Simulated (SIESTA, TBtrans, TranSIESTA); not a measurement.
# 7 atomic layers of Ge(001), Ge-terminated, between Pd(100) leads (relaxed at zero bias, lead layers held): electron transport, part 2 of 2

Aim: how much does the transmission of 7 atomic layers of Ge(001), Ge-terminated, between Pd(100) leads (relaxed at zero bias, lead layers held) hang on the level of theory, and what does each level cost? The current runs along the third cell vector; the first and last atoms are layers of the leads.

SIESTA 5.4.2, TranSIESTA 5.4.2 and TBtrans 5.4.2; PBE, numerical atomic orbitals (DZP), PseudoDojo norm-conserving files converted to PSML; other levels are named step by step (the session's first sound run).

So far, conductance (G₀): step 6 (transmission at zero bias) 0.324. Also open channels of the lead: step 6 3.16.

In doubt: a PseudoDojo file used here is known to give poor structures and forces (steps 8, 11, 12), which bears on pressures, cells, forces and phonons.

### 8. Transmission at zero bias

This step: PBE, numerical atomic orbitals (SZP), PseudoDojo norm-conserving files converted to PSML; Hamiltonian of the periodic cell between leads' self-energies (TBtrans 5.4.2).

TBT.fdf reads:

```
TS.Voltage 0 eV
TBT.HS DEV.TSHS
%block TBT.k
  14 0 0 0.0
  0 14 0 0.0
  0 0 1 0.0
%endblock TBT.k
%block TBT.Contour.line
  from -0.62 eV to 0.62 eV
  delta 0.04 eV
  method mid-rule
%endblock TBT.Contour.line
TBT.T.Bulk true
TBT.DOS.Gf true
TBT.T.Eig 0
TBT.Elecs.Eta 0.0001 eV
%include DEV.fdf
```

Started as:

```bash
$ OMP_NUM_THREADS=1 mpirun -n 4 tbtrans TBT.fdf > szp.tbt0.out
```

The job ended after 99 s (4 MPI ranks of Arm Neoverse V1, shared host; peak memory 0.21 GiB).

One spin. Table of transmission by energy, zero at the Fermi level:

energy (eV), transmission and a bar from the least value:
```
   -0.600      0.456 ###########################
   -0.560      0.482 ##############################
   -0.520      0.470 #############################
   -0.480      0.443 ##########################
   -0.440      0.478 ##############################
   -0.400      0.473 #############################
   -0.360      0.461 ############################
   -0.320      0.471 #############################
   -0.280      0.439 #########################
   -0.240      0.405 ######################
   -0.200      0.370 ##################
   -0.160      0.386 ####################
   -0.120      0.388 ####################
   -0.080      0.349 ################
   -0.040      0.337 ###############
    0.000      0.300 ###########
    0.040      0.270 ########
    0.080      0.277 ########
    0.120      0.263 #######
    0.160      0.230 ###
    0.200      0.198 
    0.240      0.223 ###
    0.280      0.236 ####
    0.320      0.226 ###
    0.360      0.215 ##
    0.400      0.213 ##
    0.440      0.229 ###
    0.480      0.243 #####
    0.520      0.228 ###
    0.560      0.222 ###
    0.600      0.224 ###
```

The conductance is 0.304 G0, 6.1 % under that of the case periodic cell. Per area that is a resistance of 0.00658 Ω µm², or 5.93 fΩ m² once the contact resistance of the lead's 3.059 channels (thermal mean) is taken off.

### 9. The junction at zero bias, case functional LDA, periodic cell

This step: LDA, numerical atomic orbitals (DZP), PseudoDojo norm-conserving files converted to PSML; periodic run of the junction (SIESTA 5.4.2).

Changed here: functional LDA, periodic cell. The functional moves the levels of the channel against the Fermi level. The electrode was run again at this level first.

DEV.fdf reads:

```
SystemLabel DEV
NumberOfAtoms 33
NumberOfSpecies 2
%block ChemicalSpeciesLabel
  1 46 Pd
  2 32 Ge
%endblock ChemicalSpeciesLabel
LatticeConstant 1.0 Ang
%block LatticeVectors
  3.940000 0.000000 0.000000
  0.000000 3.940000 0.000000
  0.000000 0.000000 36.138240
%endblock LatticeVectors
AtomicCoordinatesFormat Ang
%block AtomicCoordinatesAndAtomicSpecies
  0.000000 0.000000 0.985000 1
  1.970000 1.970000 0.985000 1
  1.970000 0.000000 2.955000 1
  0.000000 1.970000 2.955000 1
  0.000000 0.000000 4.925000 1
  1.970000 1.970000 4.925000 1
  1.970000 0.000000 6.895000 1
  0.000000 1.970000 6.895000 1
  0.000000 0.000000 8.880660 1
  1.970000 1.970000 8.859904 1
  1.970000 -0.000000 10.828284 1
  -0.000000 1.970000 10.903371 1
  -0.000000 0.000000 12.443125 2
  1.970000 -0.000000 14.099846 2
  1.970000 1.970000 15.586239 2
  -0.000000 1.970000 17.084422 2
  0.000000 -0.000000 18.582523 2
  1.970000 0.000000 20.068203 2
  1.970000 1.970000 21.726655 2
  1.970000 -0.000000 23.341700 1
  -0.000000 1.970000 23.265806 1
  0.000000 -0.000000 25.312328 1
  1.970000 1.970000 25.288902 1
  1.970000 0.000000 27.265245 1
  -0.000000 1.970000 27.280284 1
  0.000000 0.000000 29.243240 1
  1.970000 1.970000 29.243240 1
  1.970000 0.000000 31.213240 1
  0.000000 1.970000 31.213240 1
  0.000000 0.000000 33.183240 1
  1.970000 1.970000 33.183240 1
  1.970000 0.000000 35.153240 1
  0.000000 1.970000 35.153240 1
%endblock AtomicCoordinatesAndAtomicSpecies
XC.Functional LDA
XC.Authors PW92
PAO.BasisSize DZP
PAO.EnergyShift 0.01 Ry
PAO.SplitNorm 0.15
Mesh.Cutoff 300 Ry
ElectronicTemperature 300 K
Spin non-polarized
MaxSCFIterations 200
SCF.MustConverge true
SCF.DM.Tolerance 0.0001
SCF.H.Tolerance 0.001 eV
SCF.Mixer.Method Pulay
SCF.Mixer.Weight 0.05
SCF.Mixer.History 10
WriteMullikenPop 1
%block kgrid.MonkhorstPack
  8 0 0 0.0
  0 8 0 0.0
  0 0 2 0.0
%endblock kgrid.MonkhorstPack
%block TS.Elecs
  Left
  Right
%endblock TS.Elecs
%block TS.Elec.Left
  HS ELEC.TSHS
  DM-init bulk
  chemical-potential Left
  semi-inf-direction -A3
  electrode-position 1
  bulk true
  Eta 0.0001 eV
  Out-of-core true
  tbt.Out-of-core false
%endblock TS.Elec.Left
%block TS.Elec.Right
  HS ELEC.TSHS
  DM-init bulk
  chemical-potential Right
  semi-inf-direction +A3
  electrode-position end -1
  bulk true
  Eta 0.0001 eV
  Out-of-core true
  tbt.Out-of-core false
%endblock TS.Elec.Right
%block TS.ChemPots
  Left
  Right
%endblock TS.ChemPots
%block TS.ChemPot.Left
  mu V/2
  contour.eq
    begin
      C-Left
      T-Left
    end
%endblock TS.ChemPot.Left
%block TS.Contour.C-Left
  part circle
  from -110.0 eV + V/2 to -10 kT + V/2
  points 40
  method g-legendre
%endblock TS.Contour.C-Left
%block TS.Contour.T-Left
  part tail
  from prev to inf
  points 10
  method g-fermi
%endblock TS.Contour.T-Left
%block TS.ChemPot.Right
  mu -V/2
  contour.eq
    begin
      C-Right
      T-Right
    end
%endblock TS.ChemPot.Right
%block TS.Contour.C-Right
  part circle
  from -110.0 eV - V/2 to -10 kT - V/2
  points 40
  method g-legendre
%endblock TS.Contour.C-Right
%block TS.Contour.T-Right
  part tail
  from prev to inf
  points 10
  method g-fermi
%endblock TS.Contour.T-Right
TS.Elecs.Neglect.Principal true
TS.Contours.Eq.Pole 2.5 eV
%block TS.Contours.nEq
  neq
%endblock TS.Contours.nEq
%block TS.Contour.nEq.neq
  part line
  from -|V|/2 - 5 kT to |V|/2 + 5 kT
  delta 0.02 eV
  method mid-rule
%endblock TS.Contour.nEq.neq
Diag.ParallelOverK true
SaveElectrostaticPotential true
DM.UseSaveDM true
SolutionMethod diagon
TS.HS.Save true
```

Started as:

```bash
$ OMP_NUM_THREADS=1 mpirun -n 4 siesta DEV.fdf > lda.scf0.out
```

Wall time 10 min (4 MPI ranks); peak memory 1.5 GiB.

Counted from each run's Fermi level, the end layer's on-site energies lie 0.011 eV from those of the bulk electrode, a small step on average. The largest force on an atom between the electrode layers is 0.40 eV/Å.

### 10. T(E) at 0 V

This step: LDA, numerical atomic orbitals (DZP), PseudoDojo norm-conserving files converted to PSML; Hamiltonian of the periodic cell between leads' self-energies (TBtrans 5.4.2).

TBT.fdf is that of step 8.

Started as:

```bash
$ OMP_NUM_THREADS=1 mpirun -n 4 tbtrans TBT.fdf > lda.tbt0.out
```

Wall time 4.9 min (4 MPI ranks); peak memory 0.24 GiB.

One spin. Table of transmission by energy, zero at the Fermi level:

energy (eV), transmission and a bar from the least value:
```
   -0.600      0.487 #########################
   -0.560      0.532 ##############################
   -0.480      0.483 #########################
   -0.440      0.484 #########################
   -0.360      0.497 ##########################
   -0.320      0.501 ###########################
   -0.240      0.465 #######################
   -0.200      0.434 ####################
   -0.160      0.452 ######################
   -0.080      0.365 #############
   -0.040      0.364 #############
    0.000      0.345 ###########
    0.040      0.313 ########
    0.080      0.322 #########
    0.160      0.293 ######
    0.200      0.265 ###
    0.240      0.248 #
    0.320      0.237 
    0.360      0.243 #
    0.440      0.269 ###
    0.480      0.261 ##
    0.560      0.260 ##
    0.600      0.285 #####
```

The conductance is 0.343 G0, 5.7 % over that of the case periodic cell. The layers next to the electrodes carry up to 203 times the density of states of their neighbours, as a mean over the energy window, which a clean join to the bulk electrodes would not give, so these densities of states aren't the junction's own. In two junctions of this kind that were run again with their own Hamiltonian in the electrode layers, the excess vanished and the conductance moved by 4 and 5 % (one of them with a smaller broadening too); single k-points can move more. Per area that is a resistance of 0.00585 Ω µm², or 5.24 fΩ m² once the contact resistance of the lead's 3.318 channels (thermal mean) is taken off.

### 11. The junction at zero bias

This step: PBE, numerical atomic orbitals (DZP), PseudoDojo norm-conserving files converted to PSML; periodic run of the junction (SIESTA 5.4.2).

 The transverse mesh named in this case acts in the transmission step alone.

Changes to DEV.fdf since step 9:

```diff
@@ -49,4 +49,4 @@
 %endblock AtomicCoordinatesAndAtomicSpecies
-XC.Functional LDA
-XC.Authors PW92
+XC.Functional GGA
+XC.Authors PBE
 PAO.BasisSize DZP
```

Started as:

```bash
$ OMP_NUM_THREADS=1 mpirun -n 4 siesta DEV.fdf > dense.scf0.out
```

Run time: 11 min. Hardware: 4 MPI ranks; peak memory 1.6 GiB.

Counted from each run's Fermi level, the end layer's on-site energies lie 0.011 eV from those of the bulk electrode, a small step on average.

### 12. T(E) at 0 V (run 2)

This step: PBE, numerical atomic orbitals (DZP), PseudoDojo norm-conserving files converted to PSML; Hamiltonian of the periodic cell between leads' self-energies (TBtrans 5.4.2).

Changes to TBT.fdf since step 10:

```diff
@@ -3,4 +3,4 @@
 %block TBT.k
-  14 0 0 0.0
-  0 14 0 0.0
+  28 0 0 0.0
+  0 28 0 0.0
   0 0 1 0.0
```

Started as:

```bash
$ OMP_NUM_THREADS=1 mpirun -n 4 tbtrans TBT.fdf > dense.tbt0.out
```

Run time: 19 min. Hardware: 4 MPI ranks; peak memory 0.25 GiB.

One spin. Transmission against energy, zero at the Fermi level:

energy (eV), transmission and a bar from the least value:
```
   -0.600      0.474 ##########################
   -0.560      0.487 ###########################
   -0.520      0.498 #############################
   -0.480      0.513 ##############################
   -0.440      0.504 #############################
   -0.400      0.513 ##############################
   -0.360      0.496 ############################
   -0.320      0.483 ###########################
   -0.280      0.466 #########################
   -0.240      0.438 #######################
   -0.200      0.411 ####################
   -0.160      0.388 ##################
   -0.120      0.374 ################
   -0.080      0.356 ##############
   -0.040      0.328 ############
    0.000      0.316 ##########
    0.040      0.307 ##########
    0.080      0.298 #########
    0.120      0.275 ######
    0.160      0.273 ######
    0.200      0.247 ####
    0.240      0.237 ###
    0.280      0.228 ##
    0.320      0.211 
    0.360      0.221 #
    0.400      0.237 ###
    0.440      0.249 ####
    0.480      0.248 ####
    0.520      0.247 ####
    0.560      0.253 ####
    0.600      0.257 #####
```

The conductance is 0.319 G0, 1.8 % under that of the case periodic cell. The layers next to the electrodes carry up to 43 times the density of states of their neighbours, as a mean over the energy window, which a clean join to the bulk electrodes would not give, so these densities of states aren't the junction's own. In two junctions of this kind that were run again with their own Hamiltonian in the electrode layers, the excess vanished and the conductance moved by 4 and 5 % (one of them with a smaller broadening too); single k-points can move more. Per area that is a resistance of 0.00629 Ω µm², or 5.66 fΩ m² once the contact resistance of the lead's 3.187 channels (thermal mean) is taken off.

### 13. The ladder of levels

This step: transmission of one junction over levels of basis, functional and code, with cost (SIESTA post-processed).

The levels are set side by side. They share one geometry, unless a row names other leads, so they differ by the settings that each row names.

Times from shared hosts; unsound rungs are left out. All levels:

```csv
level,program,"T at E_F, sum over listed spins",conductance (G0),r.m.s. of T(E) from the first row,"core-minutes, all zero-bias steps"
periodic cell,TBtrans,0.3279,0.3244,0,71.93
"basis SZP, periodic cell",TBtrans,0.3005,0.3044,0.02481,27.07
"functional LDA, periodic cell",TBtrans,0.3452,0.3427,0.01772,63.24
"periodic cell, transverse k mesh 28×28",TBtrans,0.3156,0.3186,0.01568,122.2
```

1e-10 stands for smaller values and for energies where a level's lead has no channel. The transmission by energy, zero at the Fermi level:

```csv
energy (eV),periodic cell,"basis SZP, periodic cell","functional LDA, periodic cell","periodic cell, transverse k mesh …"
-0.600,0.484,0.456,0.487,0.474
-0.560,0.507,0.482,0.532,0.487
-0.520,0.477,0.470,0.481,0.498
-0.440,0.484,0.478,0.484,0.504
-0.400,0.482,0.473,0.494,0.513
-0.360,0.477,0.461,0.497,0.496
-0.320,0.479,0.471,0.501,0.483
-0.280,0.457,0.439,0.475,0.466
-0.200,0.420,0.370,0.434,0.411
-0.160,0.420,0.386,0.452,0.388
-0.120,0.404,0.388,0.417,0.374
-0.080,0.350,0.349,0.365,0.356
-0.040,0.342,0.337,0.364,0.328
0.000,0.328,0.300,0.345,0.316
0.040,0.299,0.270,0.313,0.307
0.080,0.292,0.277,0.322,0.298
0.120,0.297,0.263,0.308,0.275
0.160,0.279,0.230,0.293,0.273
0.200,0.245,0.198,0.265,0.247
0.280,0.235,0.236,0.238,0.228
0.320,0.224,0.226,0.237,0.211
0.360,0.229,0.215,0.243,0.221
0.400,0.237,0.213,0.249,0.237
0.440,0.247,0.229,0.269,0.249
0.520,0.233,0.228,0.252,0.247
0.560,0.238,0.222,0.260,0.253
0.600,0.262,0.224,0.285,0.257
```

### 14. Outcome

* conductance, periodic cell: 0.324 G₀
* conductance, basis SZP, periodic cell: 0.304 G₀
* conductance, functional LDA, periodic cell: 0.343 G₀
* conductance, periodic cell, transverse k mesh 28×28: 0.319 G₀
* largest force component left on a free atom in the relaxation shown, at its settings: 0.0614 eV/Å

**Reading.** The conductance is 0.324 G0 by periodic cell and spans 0.304 (basis SZP, periodic cell) to 0.343 G0 (functional LDA, periodic cell) over the 4 levels of the ladder counted here; side tests aren't counted. So the choice hardly matters here. In the case periodic cell the junction passes 10 % of what the lead's channels allow. Among rungs that give a conductance the cost spans 27 to 122 core-minutes on shared hosts, where costs within about 30 % count as alike and the number of cycles enters too; among the ladder's rungs the cheapest within 10 % of the conductance by periodic cell is basis SZP, periodic cell, a match at the Fermi level that need not hold over the whole curve. In the case basis SZP, periodic cell T(E) doesn't run one way near the Fermi level; it lies from 0.27 to 0.35 within 0.08 eV. T(E) is not on one transverse mesh throughout (14×14 and 28×28), so differences between cases hold the meshes' errors too. The join to the bulk electrodes is poor in 3 of the transmission runs shown, as the density of states beside them shows, so differences of a few per cent between cases aren't significant. The barrier is strained to the lead's lattice, with one termination and registry; semilocal functionals give it too small a gap. Of the session's 16 records, 4 are not shown: repeated electrode runs and relaxations, cycles of the same form as earlier ones, some side tests of settings, or summaries that rest on unsound runs.

[Logs are printed without paths, hosts, clocks, repeated set-up lines and the standing remarks that a program may print on its own settings, such as how far it seeks lower states.]

[Hosts, paths, dates, database ids (printed as entryN), source tags and the programs' standing remarks are cut or masked in the printed files.]
